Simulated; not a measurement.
## Simulated STM of Rh(100)-(3x1)-I, hollow site

What would an STM show on Rh(100)-(3x1)-I, hollow site at several biases?

Main program and level: unnamed code; plane-wave DFT, LDA, built-in PAW, in the first sound run; inputs show where later runs differ.

Report form: the programs' logs are mostly left out.

### Step 1. The structure

The cell holds 13 atoms: 12 Rh and 1 I. Cell: a = 8.061 Å, b = 2.687 Å, c = 24.845 Å, α = 90.0°, β = 90.0°, γ = 90.0°. Vacuum lies along c.

### Step 2. Relaxation

The structure is relaxed first, because levels and dipoles at a surface follow the positions of the outer atoms.

input.yaml

```yaml
crystal:
  lattice:
    - [8.0610173055, 0.0, 0.0]
    - [0.0, 2.6870057685, 0.0]
    - [0.0, 0.0, 24.8452142084]
  atoms:
    - { symbol: Rh, position: [0.16666667, 0.5, 0.3421182015] }
    - { symbol: Rh, position: [0.5, 0.5, 0.3421182015] }
    - { symbol: Rh, position: [0.83333333, 0.5, 0.3421182015] }
    - { symbol: Rh, position: [0.0, 0.0, 0.4185916818] }
    - { symbol: Rh, position: [0.33333333, 0.0, 0.4185916818] }
    - { symbol: Rh, position: [0.66666667, 0.0, 0.4185916818] }
    - { symbol: Rh, position: [0.16666667, 0.5, 0.4950651621] }
    - { symbol: Rh, position: [0.5, 0.5, 0.4950651621] }
    - { symbol: Rh, position: [0.83333333, 0.5, 0.4950651621] }
    - { symbol: Rh, position: [0.0, 0.0, 0.5715386424] }
    - { symbol: Rh, position: [0.33333333, 0.0, 0.5715386424] }
    - { symbol: Rh, position: [0.66666667, 0.0, 0.5715386424] }
    - { symbol: I, position: [0.1666666667, 0.5, 0.6578817985] }
kpoints:
  mp_grid: { grid: [4, 10, 1] }
hamiltonian:
  xc: lda
scf:
  occupations: { method: fermi_dirac, width: 0.1 }
  convergence: { dr2_threshold: 1.0e-08 }
efield:
  axis: 3
  dipole_correction: true
  ramp_position: 0.97
  ramp_width: 0.06
relax:
  f_tol: 0.015
  max_steps: 90
  constraints: [{ sites: [0, 1, 2, 3, 4, 5] }]
output:
  write_potential: true
  write_density: true
  volumetric_format: npy
```

Started as:

```bash
$ dft run input.yaml --threads 4 --pin off --max-ram 6144MiB --backend cpu --events-out ev --progress --plain --runs-dir out
```

Elapsed: 5.6 min, on 4 threads of Arm Neoverse N1, shared host; peak memory 2.1 GiB.

Relaxation path:

```
step  energy less that of the first step (eV)  largest force component (eV/Å)
   1                                   0.0000                          0.9778
   2                                  -0.2213                          0.3874
   3                                  -0.2610                          0.1387
   4                                  -0.2649                          0.0384
   5                                  -0.2653                          0.0077
```

The run keeps the 4 symmetry operations that it works with, so distortions that break them were not tested.

The atoms that moved most (Å):

```
atom      dx     dy      dz  length
 I13   0.000  0.000  -0.358   0.358
Rh12   0.000  0.000  -0.171   0.171
Rh11   0.065  0.000  -0.105   0.123
Rh10  -0.065  0.000  -0.105   0.123
 Rh7   0.000  0.000  -0.053   0.053
 Rh9   0.007  0.000  -0.048   0.049
 Rh8  -0.007  0.000  -0.048   0.049
```

The relaxed structure:

```cif
data_structure
_symmetry_space_group_name_H-M 'P 1'
_symmetry_Int_Tables_number 1
_cell_length_a 8.0610
_cell_length_b 2.6870
_cell_length_c 24.8452
_cell_angle_alpha 90.000
_cell_angle_beta 90.000
_cell_angle_gamma 90.000
_cell_volume 538.15
loop_
_atom_site_label
_atom_site_type_symbol
_atom_site_fract_x
_atom_site_fract_y
_atom_site_fract_z
_atom_site_occupancy
Rh1 Rh 0.16667 0.50000 0.34212 1
Rh2 Rh 0.50000 0.50000 0.34212 1
Rh3 Rh 0.83333 0.50000 0.34212 1
Rh4 Rh 0.00000 0.00000 0.41859 1
Rh5 Rh 0.33333 0.00000 0.41859 1
Rh6 Rh 0.66667 0.00000 0.41859 1
Rh7 Rh 0.16667 0.50000 0.49293 1
Rh8 Rh 0.49916 0.50000 0.49311 1
Rh9 Rh 0.83417 0.50000 0.49311 1
Rh10 Rh 0.99195 0.00000 0.56732 1
Rh11 Rh 0.34138 0.00000 0.56732 1
Rh12 Rh 0.66667 0.00000 0.56466 1
I13 I 0.16667 0.50000 0.64347 1
```

This step gave:

```yaml
energy_at_zero_smearing: -82691.7095 eV
work_function_upper_face: 3.979 eV
work_function_lower_face: 5.449 eV
dipole_along_the_normal: 0.1760 e·Å
step_between_the_vacuum_levels: -1.470 eV
```

The relaxation took 5 steps and lowered the energy by 0.27 eV; the largest force on the free atoms ends at 0.0077 eV/Å.

The work function of the upper face is 3.98 eV.

### Step 3. Images and spectra

This step: plane-wave DFT, LDA, built-in PAW; Tersoff-Hamann images.

In the Tersoff-Hamann model the current follows the density of the states between the Fermi level and the bias, at the tip's place. That density is a faint tail, so the mesh is dense, empty bands are added and converged tightly, and narrow windows give the spectrum.

input.yaml

```yaml
crystal:
  lattice:
    - [8.0610173055, 0.0, 0.0]
    - [0.0, 2.6870057685, 0.0]
    - [0.0, 0.0, 24.8452142084]
  atoms:
    - { symbol: Rh, position: [0.1666666667, 0.5, 0.3421182015] }
    - { symbol: Rh, position: [0.5000000017, 0.5, 0.3421182015] }
    - { symbol: Rh, position: [0.8333333317, 0.5, 0.3421182015] }
    - { symbol: Rh, position: [1.7e-09, 0.0, 0.4185916818] }
    - { symbol: Rh, position: [0.3333333317, 0.0, 0.4185916818] }
    - { symbol: Rh, position: [0.6666666667, 0.0, 0.4185916818] }
    - { symbol: Rh, position: [0.1666666667, 0.5, 0.4929339245] }
    - { symbol: Rh, position: [0.4991591357, 0.5, 0.4931137589] }
    - { symbol: Rh, position: [0.8341741976, 0.5, 0.4931137589] }
    - { symbol: Rh, position: [-0.0080510376, 0.0, 0.5673225569] }
    - { symbol: Rh, position: [0.3413843709, 0.0, 0.5673225569] }
    - { symbol: Rh, position: [0.6666666667, 0.0, 0.5646620368] }
    - { symbol: I, position: [0.1666666667, 0.5, 0.6434684291] }
kpoints:
  mp_grid: { grid: [8, 22, 1] }
hamiltonian:
  xc: lda
scf:
  occupations: { method: fermi_dirac, width: 0.05 }
  convergence: { dr2_threshold: 1.0e-09 }
  n_extra_bands: 26
efield:
  axis: 3
  dipole_correction: true
  ramp_position: 0.97
  ramp_width: 0.06
output:
  band_densities:
    - { e_range: [-0.3, 0] }
    - { e_range: [-1.0, 0] }
    - { e_range: [-2.0, 0] }
    - { e_range: [0, 0.3] }
    - { e_range: [0, 1.0] }
    - { e_range: [0, 2.0] }
    - { e_range: [-2.0, -1.8] }
    - { e_range: [-1.8, -1.6] }
    - { e_range: [-1.6, -1.4] }
    - { e_range: [-1.4, -1.2] }
    - { e_range: [-1.2, -1.0] }
    - { e_range: [-1.0, -0.8] }
    - { e_range: [-0.8, -0.6] }
    - { e_range: [-0.6, -0.4] }
    - { e_range: [-0.4, -0.2] }
    - { e_range: [-0.2, 0.0] }
    - { e_range: [0.0, 0.2] }
    - { e_range: [0.2, 0.4] }
    - { e_range: [0.4, 0.6] }
    - { e_range: [0.6, 0.8] }
    - { e_range: [0.8, 1.0] }
    - { e_range: [1.0, 1.2] }
    - { e_range: [1.2, 1.4] }
    - { e_range: [1.4, 1.6] }
    - { e_range: [1.6, 1.8] }
    - { e_range: [1.8, 2.0] }
  band_residual_tolerance: 0.0001
  dos: { projected: true, e_range: [-5, 4] }
  write_potential: true
  write_density: true
  volumetric_format: npy
```

Elapsed: 8.5 min, on 4 threads; peak memory 4.7 GiB; 34 min of CPU time.

This step gave:

```
energy at zero smearing        : -82691.7149 eV
work function, upper face      : 3.958 eV
work function, lower face      : 5.467 eV
dipole along the normal        : 0.1806 e·Å
decay constant at -0.3 V       : 1.207 Å⁻¹
decay constant at -1 V         : 1.228 Å⁻¹
decay constant at -2 V         : 1.260 Å⁻¹
decay constant at +0.3 V       : 1.121 Å⁻¹
decay constant at +1 V         : 1.074 Å⁻¹
decay constant at +2 V         : 0.9227 Å⁻¹
step between the vacuum levels : -1.509 eV
```

Tip height over the top atom over a1 and a2. Constant current at the density 3.435e-05 e/Å^3, sample bias +0.3 V.

Values in Å, 12 rows by 16 columns, each cell a mean:
```
3.18 3.34 3.41 3.41 3.32 3.16 2.88 2.48 2.06 1.83 1.80 1.80 1.84 2.09 2.52 2.90
3.18 3.33 3.41 3.41 3.32 3.16 2.89 2.49 2.06 1.83 1.80 1.80 1.83 2.09 2.53 2.90
3.19 3.33 3.41 3.41 3.32 3.17 2.90 2.50 2.07 1.83 1.79 1.79 1.83 2.11 2.54 2.91
3.19 3.33 3.41 3.41 3.32 3.17 2.90 2.51 2.08 1.83 1.78 1.78 1.83 2.12 2.55 2.92
3.19 3.33 3.41 3.40 3.32 3.17 2.91 2.52 2.09 1.82 1.77 1.77 1.83 2.13 2.56 2.92
3.19 3.33 3.41 3.40 3.32 3.17 2.91 2.53 2.10 1.82 1.77 1.77 1.83 2.13 2.56 2.92
3.19 3.33 3.41 3.40 3.32 3.17 2.91 2.52 2.09 1.82 1.77 1.77 1.83 2.13 2.56 2.92
3.19 3.33 3.41 3.41 3.32 3.17 2.90 2.52 2.09 1.82 1.78 1.78 1.83 2.12 2.55 2.92
3.19 3.33 3.41 3.41 3.32 3.17 2.90 2.50 2.08 1.83 1.79 1.79 1.83 2.11 2.54 2.91
3.19 3.33 3.41 3.41 3.32 3.17 2.89 2.49 2.07 1.83 1.79 1.80 1.83 2.10 2.53 2.91
3.18 3.34 3.41 3.41 3.32 3.16 2.89 2.48 2.06 1.83 1.80 1.80 1.84 2.09 2.52 2.90
3.18 3.34 3.41 3.41 3.32 3.16 2.88 2.48 2.05 1.83 1.81 1.81 1.84 2.08 2.52 2.90
```
Columns: a1 from 0 to 0.963; rows upwards: a2 from 0 to 0.944.

Tip height over the top atom over a1 and a2. Constant current at the density 1.382e-04 e/Å^3, sample bias +1 V.

Values in Å, 12 rows by 16 columns, each cell a mean:
```
3.15 3.30 3.38 3.38 3.29 3.13 2.85 2.44 2.01 1.78 1.74 1.75 1.78 2.04 2.48 2.87
3.17 3.31 3.39 3.39 3.30 3.15 2.87 2.47 2.03 1.78 1.74 1.74 1.78 2.06 2.51 2.89
3.19 3.34 3.41 3.41 3.33 3.17 2.90 2.50 2.06 1.78 1.73 1.74 1.79 2.09 2.54 2.92
3.21 3.35 3.42 3.42 3.34 3.19 2.93 2.53 2.08 1.79 1.73 1.73 1.79 2.12 2.57 2.94
3.23 3.37 3.44 3.44 3.36 3.21 2.95 2.56 2.10 1.79 1.72 1.72 1.80 2.14 2.60 2.96
3.23 3.37 3.44 3.44 3.36 3.21 2.95 2.57 2.11 1.79 1.72 1.72 1.80 2.15 2.60 2.97
3.23 3.37 3.44 3.44 3.36 3.21 2.95 2.56 2.11 1.79 1.72 1.72 1.80 2.14 2.60 2.96
3.22 3.36 3.43 3.43 3.35 3.20 2.93 2.54 2.09 1.79 1.73 1.73 1.79 2.13 2.58 2.95
3.20 3.34 3.41 3.41 3.33 3.18 2.91 2.51 2.07 1.78 1.73 1.73 1.79 2.10 2.55 2.92
3.18 3.32 3.40 3.39 3.31 3.16 2.88 2.48 2.04 1.78 1.74 1.74 1.79 2.07 2.52 2.90
3.16 3.30 3.38 3.38 3.29 3.14 2.86 2.45 2.01 1.78 1.74 1.75 1.78 2.05 2.49 2.87
3.15 3.30 3.37 3.37 3.29 3.13 2.85 2.44 2.00 1.78 1.75 1.75 1.78 2.03 2.48 2.86
```
Columns: a1 from 0 to 0.963; rows upwards: a2 from 0 to 0.944.

Tip height over the top atom over a1 and a2. Constant current at the density 9.870e-06 e/Å^3, sample bias +2 V.

Ten even steps from '0' (4.25 Å) to '9' (5.33 Å):
```
889999998876543100000134567
899999999876543100000134567
899999999876543100000134567
899999999876543100000134567
899999999876543100000134567
899999999876543100000134567
899999999876543100000134567
899999999876543100000134567
899999999876543100000134567
899999999876543100000134567
899999999876543100000134567
899999999876543100000134567
899999999876543100000134567
899999999876543100000134567
899999999876543100000134567
899999999876543100000134567
889999998876543100000134567
889999998876543100000134567
```
Columns: a1 from 0 to 0.963; rows upwards: a2 from 0 to 0.944.

Tip height over the top atom over a1 and a2. Constant current at the density 4.012e-07 e/Å^3, sample bias -1 V.

Ten even steps from '_' (4.40 Å) to '@' (5.28 Å):
```
%%%%@@@@@@@@@@@@%%%%##**++==::..__________..::==++**##
%%%%@@@@@@@@@@@@%%%%##**++==::..__________..::==++**##
%%%%@@@@@@@@@@@@%%%%##**++==::..__________..::==++**##
%%%%@@@@@@@@@@@@%%%%##**++==::..__________..::==++**##
%%%%@@@@@@@@@@@@%%%%##**++==::..__________..::==++**##
%%%%@@@@@@@@@@@@%%%%##**++==::..__________..::==++**##
%%%%@@@@@@@@@@@@%%%%##**++==::..__________..::==++**##
%%%%@@@@@@@@@@@@%%%%##**++==::..__________..::==++**##
%%%%@@@@@@@@@@@@%%%%##**++==::..__________..::==++**##
%%%%@@@@@@@@@@@@%%%%##**++==::..__________..::==++**##
%%%%@@@@@@@@@@@@%%%%##**++==::..__________..::==++**##
%%%%@@@@@@@@@@@@%%%%##**++==::..__________..::==++**##
%%%%@@@@@@@@@@@@%%%%##**++==::..__________..::==++**##
%%%%@@@@@@@@@@@@%%%%##**++==::..__________..::==++**##
%%%%@@@@@@@@@@@@%%%%##**++==::..__________..::==++**##
%%%%@@@@@@@@@@@@%%%%##**++==::..__________..::==++**##
%%%%@@@@@@@@@@@@%%%%##**++==::..__________..::==++**##
%%%%@@@@@@@@@@@@%%%%##**++==::..__________..::==++**##
```
Columns: a1 from 0 to 0.963; rows upwards: a2 from 0 to 0.944.

Density over a1 and a2. Constant height 5 Å over the top atom, sample bias -0.3 V.

Values in units of 1e-7 e/Å³, 12 rows by 16 columns, each cell a mean:
```
2.2 2.6 2.9 2.9 2.6 2.2 1.6 1.2 0.8 0.6 0.5 0.5 0.6 0.9 1.2 1.7
2.2 2.6 2.9 2.8 2.6 2.2 1.6 1.2 0.8 0.6 0.5 0.5 0.6 0.9 1.2 1.7
2.2 2.6 2.8 2.8 2.6 2.2 1.6 1.2 0.8 0.6 0.5 0.5 0.6 0.9 1.2 1.7
2.2 2.6 2.8 2.8 2.6 2.2 1.6 1.2 0.8 0.6 0.5 0.5 0.6 0.9 1.2 1.7
2.2 2.6 2.8 2.8 2.6 2.2 1.6 1.2 0.8 0.6 0.5 0.5 0.6 0.9 1.2 1.7
2.2 2.6 2.8 2.8 2.6 2.2 1.6 1.2 0.8 0.6 0.5 0.5 0.6 0.9 1.2 1.7
2.2 2.6 2.8 2.8 2.6 2.2 1.6 1.2 0.8 0.6 0.5 0.5 0.6 0.9 1.2 1.7
2.2 2.6 2.8 2.8 2.6 2.2 1.6 1.2 0.8 0.6 0.5 0.5 0.6 0.9 1.2 1.7
2.2 2.6 2.8 2.8 2.6 2.2 1.6 1.2 0.8 0.6 0.5 0.5 0.6 0.9 1.2 1.7
2.2 2.6 2.8 2.8 2.6 2.2 1.6 1.2 0.8 0.6 0.5 0.5 0.6 0.9 1.2 1.7
2.2 2.6 2.9 2.8 2.6 2.2 1.6 1.2 0.8 0.6 0.5 0.5 0.6 0.9 1.2 1.7
2.2 2.6 2.9 2.9 2.6 2.2 1.6 1.2 0.8 0.6 0.5 0.5 0.6 0.9 1.2 1.7
```
Columns: a1 from 0 to 0.963; rows upwards: a2 from 0 to 0.944.

Table of local density of states 4 A over the top atom by energy, zero at the Fermi level; values in e/(Å³ eV):

```
energy (eV)  mean over the cell  over I (atom 13)  over Rh (atom 10)
      -1.90              2.5e-6            7.8e-6             3.1e-6
      -1.70              2.2e-6            6.7e-6             2.6e-6
      -1.50              2.2e-6            6.2e-6             2.8e-6
      -1.30              1.8e-6            5.0e-6             2.3e-6
      -1.10              2.4e-6            6.8e-6             3.3e-6
      -0.90              3.0e-6            7.0e-6             4.3e-6
      -0.70              3.1e-6            6.7e-6             4.3e-6
      -0.50              4.2e-6            1.0e-5             5.7e-6
      -0.30              6.9e-6            1.6e-5             9.5e-6
      -0.10              5.6e-6            1.0e-5             7.7e-6
       0.10              9.9e-6            2.1e-5             1.4e-5
       0.30              1.7e-5            4.3e-5             2.3e-5
       0.50              1.1e-5            2.8e-5             1.4e-5
       0.70              1.8e-5            4.0e-5             2.4e-5
       0.90              2.3e-5            6.1e-5             3.0e-5
       1.10              2.4e-5            5.8e-5             3.3e-5
       1.30              3.5e-5            7.2e-5             4.7e-5
       1.50              5.4e-5            1.2e-4             7.3e-5
       1.70              3.9e-5            8.7e-5             5.2e-5
       1.90              7.6e-5            1.4e-4             9.8e-5
```

States from 0 to 2 eV. Table of planar mean of the window's density by height over the top atom:

| height over the top atom (Å) | planar mean of the window's density (e/Å³) |
| --- | --- |
| 1.50 | 0.00565 |
| 1.75 | 0.00373 |
| 2.00 | 0.00242 |
| 2.25 | 0.00155 |
| 2.50 | 9.9e-4 |
| 2.75 | 6.2e-4 |
| 3.00 | 3.9e-4 |
| 3.25 | 2.5e-4 |
| 3.50 | 1.6e-4 |
| 3.75 | 9.8e-5 |
| 4.00 | 6.2e-5 |
| 4.25 | 3.9e-5 |
| 4.50 | 2.5e-5 |
| 4.75 | 1.6e-5 |
| 5.00 | 9.9e-6 |
| 5.25 | 6.3e-6 |
| 5.50 | 4.0e-6 |
| 5.75 | 2.6e-6 |
| 6.00 | 1.7e-6 |
| 6.25 | 1.1e-6 |
| 6.50 | 6.9e-7 |
| 6.75 | 4.4e-7 |
| 7.00 | 2.9e-7 |

Projected DOS per atom over height of the atomic layer and energy from the Fermi level. Layers: Rh3 Rh3 Rh3 Rh3 I from below.

Values in states/eV, 22 rows by 5 columns, each cell a mean:
```
0.15 0.19 0.17 0.24 0.21
0.17 0.20 0.21 0.23 0.44
0.20 0.26 0.19 0.23 0.14
0.22 0.22 0.20 0.24 0.15
0.25 0.24 0.22 0.26 0.39
0.26 0.22 0.21 0.24 0.12
0.43 0.25 0.26 0.36 0.29
0.91 0.89 0.86 0.90 0.40
1.66 1.90 1.98 1.42 0.43
1.95 1.44 1.34 1.45 0.41
2.31 1.31 1.19 1.87 0.32
2.28 1.26 1.17 1.72 0.35
1.79 1.31 1.18 1.84 0.26
2.41 1.31 1.17 1.89 0.29
1.95 0.91 0.76 1.62 0.37
1.81 1.09 1.09 1.85 0.25
1.82 2.24 2.40 1.78 0.30
1.19 1.41 1.68 1.42 0.43
1.18 1.21 1.20 1.12 0.47
1.48 1.47 1.09 1.14 0.38
1.27 1.60 1.40 1.48 0.55
0.85 1.70 1.42 1.03 0.76
```
Columns: height of the atomic layer (Å) from 8.5 to 16.0; rows upwards: energy from the Fermi level (eV) from -4.97 to 3.92.

Band density in the ca plane at fractional y = 0.500, with atoms of Rh and I within 0.2 Å of it.

Ten steps, logarithmic in the rise over the least value, from '0' (0.00 Å⁻³) to '9' (0.44 Å⁻³), each cell a mean:
```
12333321111112332011111000100000000000000000
24566642111124664111111000000000000000000000
35788874100147876311111000000000000000000000
35799984100157887421111000000000000000000000
24788874101135776421111100000000000000000000
23556642111124554211222110000000000000000000
12333211121111221111222210000000000000000000
12332211121111221111222210000000000000000000
23455542111123553211222110000000000000000000
24677863101135776321111100000000000000000000
35799984100157887421111000000000000000000000
35788974100157876411111000000000000000000000
24676652111135664211111000000000000000000000
23344321111112332111111000000000000000000000
12332211121001111011110011110000000000000000
23444431111113332111100123221000000000000000
24677763111135665211001222221000000000000000
35799974100157887410001212111000000000000000
35799974100157887420001212111000000000000000
24677863111135665310001222221000000000000000
23455431111123442111100123221000000000000000
12332211121001111011110012210000000000000000
```
Columns run along c (16.0 Å, from fractional 0.28 to 0.93 of the cell), rows up along a (8.1 Å). Atoms in or near the plane, at fractional coordinates: Rh at (0.34, 0.17), Rh at (0.34, 0.50), Rh at (0.34, 0.83), Rh at (0.49, 0.17), Rh at (0.49, 0.50), Rh at (0.49, 0.83), I at (0.64, 0.17).

Band density in the ca plane at fractional y = 0.500, with atoms of Rh and I within 0.2 Å of it.

Ten steps, logarithmic in the rise over the least value, from '0' (0.0 Å⁻³) to '9' (1.4 Å⁻³), each cell a mean:
```
12344321121112332112221000000000000000000000
23566642111134664211221100000000000000000000
35788874101257776411111100000000000000000000
35899985100257887521111100000000000000000000
35788864101245776421121100000000000000000000
23556542111124553212222110000000000000000000
12333211121111221112332210000000000000000000
12333211121111221112332210000000000000000000
23456531111123553212222110000000000000000000
24678863101245776311221100000000000000000000
35899985100257887521111100000000000000000000
35789974100257876421111100000000000000000000
24567652111235664211221100000000000000000000
23344321111112332112221100000000000000000000
12333211121111221011211011110000000000000000
23445421111122432111110122211000000000000000
24677753111235665311101222221000000000000000
35799974100257887420001212111000000000000000
35799984100257887420001212111000000000000000
24677763111245665311101222221000000000000000
23455431111123442111110122221000000000000000
12333211121111221011211011110000000000000000
```
Columns run along c (16.0 Å, from fractional 0.28 to 0.93 of the cell), rows up along a (8.1 Å). Atoms in or near the plane, at fractional coordinates: Rh at (0.34, 0.17), Rh at (0.34, 0.50), Rh at (0.34, 0.83), Rh at (0.49, 0.17), Rh at (0.49, 0.50), Rh at (0.49, 0.83), I at (0.64, 0.17).

(Continued in part 2 of 2.)

[Logs are printed without paths, hosts, clocks, repeated set-up lines and the standing remarks that a program may print on its own settings, such as how far it seeks lower states.]

[Hosts, paths, dates, database ids (printed as entryN), source tags and the programs' standing remarks are cut or masked in the printed files.]
